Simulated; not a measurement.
# CaTiO3 (model cell, started as cubic perovskite with Ti in the octahedra): phonons and vibrational spectra

Wanted: vibrations and spectra of CaTiO3 (model cell, started as cubic perovskite with Ti in the octahedra); the cell is already relaxed. After the zone centre comes a 4×4×4 q mesh on a 8×8×8 k mesh.

Calculated with an electronic-structure code; DFT PBEsol, scalar-relativistic, plane waves, PAW; PAW set soft_1.

**1. The structure**

The structure is cubic, space group Pm-3m (No. 221). The conventional cell has a = 3.841 Å, b = 3.841 Å, c = 3.841 Å, α = 90.00°, β = 90.00°, γ = 90.00°. Nearest to Ca lie 12 O at 2.72 Å. Nearest to Ti lie 6 O at 1.92 Å. Nearest to O lie 2 Ti at 1.92 Å and 4 Ca at 2.72 Å. Farther neighbours and most contacts between anions are not listed.

**2. Modes at Γ**

The cell comes from relaxations at this level that are not shown. The zone centre comes first: it holds the modes that light can see, as far as symmetry allows. The response to a homogeneous field gives the Born charges and the dielectric tensor.

The input, input.yaml:

```yaml
crystal:
  lattice:
    - [3.8414739575, 0.0, 0.0]
    - [0.0, 3.8414739575, 0.0]
    - [0.0, 0.0, 3.8414739575]
  atoms:
    - { symbol: Ca, position: [0.0, 0.0, 0.0] }
    - { symbol: Ti, position: [0.5, 0.5, 0.5] }
    - { symbol: O, position: [0.5, 0.5, 0.0] }
    - { symbol: O, position: [0.5, 0.0, 0.5] }
    - { symbol: O, position: [0.0, 0.5, 0.5] }
kpoints:
  mp_grid: { grid: [8, 8, 8] }
hamiltonian:
  xc: pbesol
  pseudopotentials: { kind: paw, paw: { folder: soft_1 }, xc_functional: pbe }
scf:
  occupations: { method: fixed }
output:
  eigenvalues: true
phonons:
  method: dfpt
  dielectric: true
  rigid_motions: translations
```

Started as:

```
$ dft run input.yaml --threads 8 --pin off --max-ram 16384MiB --backend cpu --events-out ev --progress --plain --runs-dir out
```

Numbers of over 12 decimals in the logs are rounded to 6 here.

Log:

```text
Engine: dft, x86_64-unknown-linux-gnu
Pseudopotentials: kind: paw
Pseudopotential: Ca, paw, valence charge 10, recommended cutoff 420 eV (normal), soft_1/Ca.paw
Pseudopotential: Ti, paw, valence charge 12, recommended cutoff 420 eV (normal), soft_1/Ti.paw
Pseudopotential: O, paw, valence charge 6, recommended cutoff 420 eV (normal), soft_1/O.paw
Functional definition: PBEsol
  exchange = pbesol_x
  correlation = pbesol_c
Crystal: 5 atoms, lattice volume = 56.688 Å³
Basis set: ecut = 420 eV, 1141 PW (Γ), exchange–correlation on 54×54×54 points (8 copies of the dense FFT grid, shifted against one another)
Bands: 25, of which v1, the nominal top of the filled ones, is band 20 counted from 1 (19 counted from 0)
Symmetry: 48 space group operations
k-points: 170 of 512 (irreducible under 2 space group operations, time reversal used)
Non-local potential: Ca, projectors of the file, l = 0: 3, l = 1: 2, l = 2: 2
Non-local potential: Ti, projectors of the file, l = 0: 3, l = 1: 2, l = 2: 3, l = 3: 1
Non-local potential: O, projectors of the file, l = 0: 2, l = 1: 2, l = 2: 1
PAW form: soft (Blöchl's): semilocal exchange-correlation on the pseudo side does not see the compensation charge
PAW frozen core: Ca, regenerated for the run's functional, and the local potential with it (the file was generated under x = pbe(κ = 0.804, μ = 0.219515), c = pbe(β = 0.066725))
PAW frozen core: Ti, regenerated for the run's functional, and the local potential with it (the file was generated under x = pbe(κ = 0.804, μ = 0.219515), c = pbe(β = 0.066725))
PAW frozen core: O, regenerated for the run's functional, and the local potential with it (the file was generated under x = pbe(κ = 0.804, μ = 0.219515), c = pbe(β = 0.066725))
PAW one-centre angular grid: Ca, 110 points (default); XC on 64 Gauss nodes
PAW one-centre angular grid: Ti, 590 points (default); XC on 64 Gauss nodes
PAW one-centre angular grid: O, 110 points (default); XC on 64 Gauss nodes
Initial density: superposition of atomic densities (chi_scale 0.1, normalization cell, long waves kept (reshape's long-wave potential 0.00 eV rms))
Initial wavefunctions: pseudopotential atomic-orbital guess
Functional: x = pbesol(κ = 0.804, μ = 0.123457), c = pbesol(β = 0.046)
SCF iter   1: F=—  HF=-5958.733964 eV  |F-HF|=—  |Δ(HF+E_count)|=         —  Δρ=5.74e-2  dr2=1.53e0  ethr=3.10e-3  ⟨swp⟩=4.8  Hψ=17103  notcnv=0  defer=313
preconditioner: auto → Resta (q_TF=auto, 2.574 Å⁻¹)  ε∞=5.0  [insulator: Δε(μ)=1.828 eV  Ē_g=13.510 eV  n_scr=18 (ndim 8)  ℏωp=27.0 eV  f_vac=0.000  ε∞_Penn≈5.0]
SCF iter   2: F=—  HF=-5958.437757 eV  |F-HF|=—  |Δ(HF+E_count)|=   2.96e-1  Δρ=2.77e-2  dr2=3.86e-1  ethr=3.10e-3  ⟨swp⟩=2.3  Hψ=8817  notcnv=0  defer=292
SCF iter   3: F=—  HF=-5958.420036 eV  |F-HF|=—  |Δ(HF+E_count)|=   1.77e-2  Δρ=1.45e-2  dr2=8.96e-2  ethr=9.66e-4  ⟨swp⟩=2.8  Hψ=10084  notcnv=0  defer=360
SCF iter   4: F=—  HF=-5958.412461 eV  |F-HF|=—  |Δ(HF+E_count)|=   7.57e-3  Δρ=6.57e-3  dr2=2.24e-2  ethr=2.24e-4  ⟨swp⟩=2.8  Hψ=6649  notcnv=0  defer=400
SCF iter   5: F=—  HF=-5958.411602 eV  |F-HF|=—  |Δ(HF+E_count)|=   8.59e-4  Δρ=1.95e-3  dr2=1.86e-3  ethr=5.60e-5  ⟨swp⟩=2.5  Hψ=6073  notcnv=0  defer=460
SCF iter   6: F=—  HF=-5958.412075 eV  |F-HF|=—  |Δ(HF+E_count)|=   4.73e-4  Δρ=4.24e-4  dr2=9.94e-5  ethr=4.64e-6  ⟨swp⟩=2.1  Hψ=6162  notcnv=0  defer=481
SCF iter   7: F=—  HF=-5958.412151 eV  |F-HF|=—  |Δ(HF+E_count)|=   7.66e-5  Δρ=7.30e-5  dr2=3.29e-6  ethr=2.49e-7  ⟨swp⟩=2.1  Hψ=6006  notcnv=0  defer=288
SCF iter   8: F=—  HF=-5958.412150 eV  |F-HF|=—  |Δ(HF+E_count)|=   1.68e-6  Δρ=1.12e-5  dr2=6.88e-8  ethr=8.23e-9  ⟨swp⟩=2.3  Hψ=6797  notcnv=0  defer=260
SCF iter   9: F=—  HF=-5958.412150 eV  |F-HF|=—  |Δ(HF+E_count)|=   2.95e-8  Δρ=1.53e-6  dr2=1.05e-9  ethr=1.72e-10  ⟨swp⟩=2.0  Hψ=6437  notcnv=0  defer=260
SCF iter  10: F=-5958.412150 eV  HF=-5958.412150 eV  |F-HF|=3.64e-12  |Δ(HF+E_count)|=  1.84e-10  Δρ=2.07e-7  dr2=1.60e-11  ethr=1.00e-12  ⟨swp⟩=12.6  Hψ=27664  notcnv=0
SCF 1 converged in 10 iterations: F = -5958.412150 eV  dr2 = 1.60e-11
  greatest PAW one-centre occupation: 0.998 electrons in one spin orbital (limit 2), on the Ti atom at site 1 (counted from 0), in its partial waves of l = 0
DFPT response loops at Γ: preconditioner auto → none (the input reference at scf.mixing.eps_inf says where Resta's filter doesn't serve); β = 0.50; Broyden in place of MSR1
── the response to a field inside a basis, on 8×8×8 k-points: an SCF that follows is theirs, and a resumed run solves both again ──
Bands: 21, of which v1, the nominal top of the filled ones, is band 20 counted from 1 (19 counted from 0)
k-points: 20 of 512
Initial density: handed on by an earlier stage of this run
Initial wavefunctions: pseudopotential atomic-orbital guess (no wavefunctions were taken with the density)
Eigensolver: Dense (20 Hₖ)
SCF iter   1: F=—  HF=-5958.406806 eV  |F-HF|=—  |Δ(HF+E_count)|=         —  Δρ=3.57e-4  dr2=1.31e-5  ethr=1.00e-1
preconditioner: auto → Resta (q_TF=auto, 2.574 Å⁻¹)  ε∞=6.0  [insulator: Δε(μ)=2.118 eV  Ē_g=12.122 eV  n_scr=18 (ndim 8)  ℏωp=27.0 eV  f_vac=0.000  ε∞_Penn≈6.0]
SCF iter   2: F=—  HF=-5958.406808 eV  |F-HF|=—  |Δ(HF+E_count)|=   2.10e-6  Δρ=1.67e-4  dr2=5.78e-6  ethr=3.27e-8
SCF iter   3: F=—  HF=-5958.406809 eV  |F-HF|=—  |Δ(HF+E_count)|=   8.70e-7  Δρ=7.89e-5  dr2=8.08e-7  ethr=1.45e-8
SCF iter   4: F=-5958.406809 eV  HF=-5958.406809 eV  |F-HF|=8.79e-10  |Δ(HF+E_count)|=   1.75e-7  Δρ=8.89e-6  dr2=2.46e-8  ethr=2.02e-9
SCF 1 converged in 4 iterations: F = -5958.406809 eV  dr2 = 2.46e-8
DFPT response loops at Γ: mixed as the last ones told, above
SCF converged after 10 iterations
Free energy (F): -5958.412150 eV
Harris-Foulkes:  -5958.412150 eV  (|F-HF|=3.64e-12)
Internal energy: -5958.412150 eV  (E = F + TS)
E sigma→0 (E₀):  -5958.412150 eV
Fermi energy:    9.386391 eV
--- Per-component energies (eV) ---
  E_band       = -275.863581
  E_kinetic    = 1039.873205
  E_local      = -2489.271520  (includes V_loc(G=0)·N_el)
  E_nonlocal   = 307.181604
  E_hartree    = 908.755793
  E_xc         = -456.940025
  E_vxc        = -579.173276  (∫ρ·V_xc dr)
  E_paw        = -2329.262122  (= ΣΔE_a)
  E_vpaw       = -371.987584  (= ΣTr[D̂ρ^β])
  E_aug_tail   = 0.002268  (compensation charges beyond the density's cutoff)
  E_ewald      = -2939.115396
  E_core_change = 0.364043  (= ΣΔE_core)
  E_smearing   = -0.000000  (= −TS)
  E_closure    = -0.000000  (closes the sum)
  Σ components = -5958.412150   (vs F -5958.412150, Δ=0.00e0)
--- Band table (eV; the first three rows and the last of 170) ---
  k-point 0: bands = [... 16 lower, 8.1539, 8.9513, 8.9513, 8.9513, 11.2801, 11.2801, 11.2801, 13.9229, ... 1 higher]
  k-point 1: bands = [... 16 lower, 8.0114, 8.4216, 8.8591, 8.8591, 11.3086, 11.6650, 11.6650, 14.0163, ... 1 higher]
  k-point 2: bands = [... 16 lower, 7.4610, 7.7002, 8.7453, 8.7453, 11.3800, 12.4422, 12.4422, 14.0695, ... 1 higher]
  k-point 169: bands = [... 16 lower, 4.9663, 9.3864, 9.3864, 9.3864, 14.0947, 14.0947, 14.0947, 15.1710, ... 1 higher]
--- Phonons (Γ-DFPT): 4 representative perturbations + reference, on 170 of 512 k-points (Σ response iterations 12) ---
  k mesh reduced under 2 symmetry operations, with k and −k counted as one. Each operation leaves every solved perturbation unchanged. A smaller set is not considered because the run solves the response to a homogeneous field
  ASR residual: 1.398e-4 → 0.000e0 eV/Å²; symmetrization residual: 6.637e-6 eV/Å²
  ASR residual per site (eV/Å²): 1.40e-4 2.52e-5 1.37e-4 1.37e-4 1.37e-4
  Γ frequencies (cm⁻¹): -141.97 -141.97 -141.97 0.00 0.00 0.00 148.06 148.06 148.06 173.81 173.81 173.81 586.30 586.30 586.30
  ε∞ (high-frequency dielectric tensor):
        6.277537     0.000000     0.000000
        0.000000     6.277537    -0.000000
        0.000000    -0.000000     6.277537
  softest optical mode at Γ: -141.97 cm⁻¹; the repairs (sum rule, projections) moved no ω² at Γ by more than (2.01 cm⁻¹)²
  Born effective charges Z* (e; rows j = field, columns β = displacement):
    site 0:
         2.57891    0.00000   -0.00000
        -0.00000    2.57891    0.00000
         0.00000   -0.00000    2.57891
    site 1:
         7.25810    0.00000    0.00000
        -0.00000    7.25810    0.00000
        -0.00000   -0.00000    7.25810
    site 2:
        -2.02282    0.00000   -0.00000
        -0.00000   -2.02282    0.00000
        -0.00000    0.00000   -5.79137
    site 3:
        -2.02282    0.00000   -0.00000
         0.00000   -5.79137   -0.00000
         0.00000   -0.00000   -2.02282
    site 4:
        -5.79137   -0.00000   -0.00000
        -0.00000   -2.02282    0.00000
        -0.00000   -0.00000   -2.02282
  Z* charge neutrality: 2.084e-3 e pre-enforcement
  solved inside a basis spanned on kpoints, on 8×8×8 k-points, its susceptibility summed on 12×12×12: ε∞ is read to err by 1.8e-2, Z* by 2.8e-2 e (field_mesh: kpoints solves on kpoints); Z* is corrected for what the basis lacks
  optical modes at Γ without the LO–TO term, one row a degenerate level:
      ω (cm⁻¹)  modes    IR ((D/Å)²/amu)
       -141.97      3           145.3013
        148.06      3             0.0000
        173.81      3            43.6587
        586.30      3            79.1946
  optical modes at Γ + LO–TO along q̂ = [1.0000, 0.0000, 0.0000]:
      ω (cm⁻¹)  modes    IR ((D/Å)²/amu)
       -141.97      2            96.8675
        128.87      1             0.2426
        148.06      3             0.0000
        173.81      2            29.1058
        428.86      1             9.8988
        586.30      2            52.7964
        830.06      1            79.2435
  optical modes at Γ + LO–TO along q̂ = [0.0000, 1.0000, 0.0000]:
      ω (cm⁻¹)  modes    IR ((D/Å)²/amu)
       -141.97      2            96.8675
        128.87      1             0.2426
        148.06      3             0.0000
        173.81      2            29.1058
        428.86      1             9.8988
        586.30      2            52.7964
        830.06      1            79.2435
  optical modes at Γ + LO–TO along q̂ = [0.0000, 0.0000, 1.0000]:
      ω (cm⁻¹)  modes    IR ((D/Å)²/amu)
       -141.97      2            96.8675
        128.87      1             0.2426
        148.06      3             0.0000
        173.81      2            29.1058
        428.86      1             9.8988
        586.30      2            52.7964
        830.06      1            79.2435
```

Elapsed: 43 s, on 8 threads of Intel Xeon at 2.70GHz, shared host; peak memory 1.3 GiB.

Reading the cycles: dr2 is the Hartree energy of the density residual (eV), the measure of convergence; HF is the Harris–Foulkes estimate of the energy, which meets the free energy F at convergence.

This step gave:

| Quantity | Value |
| --- | --- |
| gap on the k-mesh | 1.894 eV |
| volume per atom | 11.34 Å³ |
| sum-rule residual before enforcement | 1.40e-4 eV/Å² |
| miss of the charge sum rule | 0.002084 e |
| estimated error of the dielectric tensor | 0.01790 |
| estimated error of the Born charges | 0.02832 e |
| point group | m-3m |
| highest optical mode at the zone centre (no LO-TO term) | 586.3 cm⁻¹ |
| lowest optical zone-centre mode | -142.0 cm⁻¹ |
| mean high-frequency dielectric constant | 6.277 |
| largest Born charge (third of the trace) | 7.258 e |
| top of the zone-centre spectrum with the field | 830.1 cm⁻¹ |

Without the LO-TO term. Patterns of degenerate modes are one choice out of their space. Modes at Γ, with each element's share of the kinetic energy (negative means imaginary):

```
mode  frequency (cm⁻¹)  symmetry  Ca %  Ti %  O %
   1            -142.0       T1u    33     6   61
   2            -142.0       T1u    33     6   61
   3            -142.0       T1u    33     6   61
   4               0.0  acoustic    29    35   35
   5               0.0  acoustic    29    35   35
   6               0.0  acoustic    29    35   35
   7             148.1       T2u     0     0  100
   8             148.1       T2u     0     0  100
   9             148.1       T2u     0     0  100
  10             173.8       T1u    37    58    5
  11             173.8       T1u    37    58    5
  12             173.8       T1u    37    58    5
  13             586.3       T1u     0     1   99
  14             586.3       T1u     0     1   99
  15             586.3       T1u     0     1   99
```

Displacements in mode 1 (-142.0 cm⁻¹), the largest set to 1:
```
Ca1 -0.15  0.72  0.03
Ti2 -0.06  0.27  0.01
O3   0.21 -1.00 -0.02
O4   0.21 -0.61 -0.04
O5   0.13 -1.00 -0.04
```

Displacements in mode 9 (148.1 cm⁻¹), the largest set to 1:
```
Ca1  0.00  0.00  0.00
Ti2  0.00  0.00  0.00
O3   0.10  0.67  0.00
O4  -0.10  0.00  1.00
O5   0.00 -0.67 -1.00
```

Optical modes at the zone centre, without and with the macroscopic field of the longitudinal modes; each column is sorted by frequency, so a row need not hold one and the same mode. Modes with and without the field, by row:

```
rank among optical modes  no field (cm⁻¹)  q along (1, 0, 0) (cm⁻¹)
                       1             -142                      -142
                       2             -142                      -142
                       3             -142                     128.9
                       4            148.1                     148.1
                       5            148.1                     148.1
                       6            148.1                     148.1
                       7            173.8                     173.8
                       8            173.8                     173.8
                       9            173.8                     428.9
                      10            586.3                     586.3
                      11            586.3                     586.3
                      12            586.3                     830.1
```

Born charge (rows field, columns displacement) (e), principal values of the symmetric part by kind of site:

```
atom  atoms with these values    low  middle   high   mean
 Ca1                        1   2.58    2.58   2.58   2.58
 Ti2                        1   7.26    7.26   7.26   7.26
  O3                        3  -5.79   -2.02  -2.02  -3.28
```

In full for Ca1:

```
2.58 0.00 0.00
0.00 2.58 0.00
0.00 0.00 2.58
```

High-frequency dielectric tensor:

```
6.28 0.00 0.00
0.00 6.28 0.00
0.00 0.00 6.28
```

Transverse modes; imaginary modes are left out. Infrared lines, with heights relative to the strongest:

```
position (cm⁻¹)  label  relative intensity
            148    T2u                 0.0
            174    T1u                  55
            586    T1u                 100
```

Before it was imposed, the acoustic sum rule was missed by 1.4e-4 eV/Å² and the charge sum rule by 0.0021 e. Small misses are needed for a sound result but don't prove that mesh and cutoff are converged. The lowest optical mode is imaginary, 142.0i cm⁻¹, so the energy falls along it.

(Continued in part 2 of 2.)

[Logs are printed without paths, hosts, clocks, repeated set-up lines and the standing remarks that a program may print on its own settings, such as how far it seeks lower states.]

[Hosts, paths, dates, database ids (printed as entryN), source tags and the programs' standing remarks are cut or masked in the printed files.]
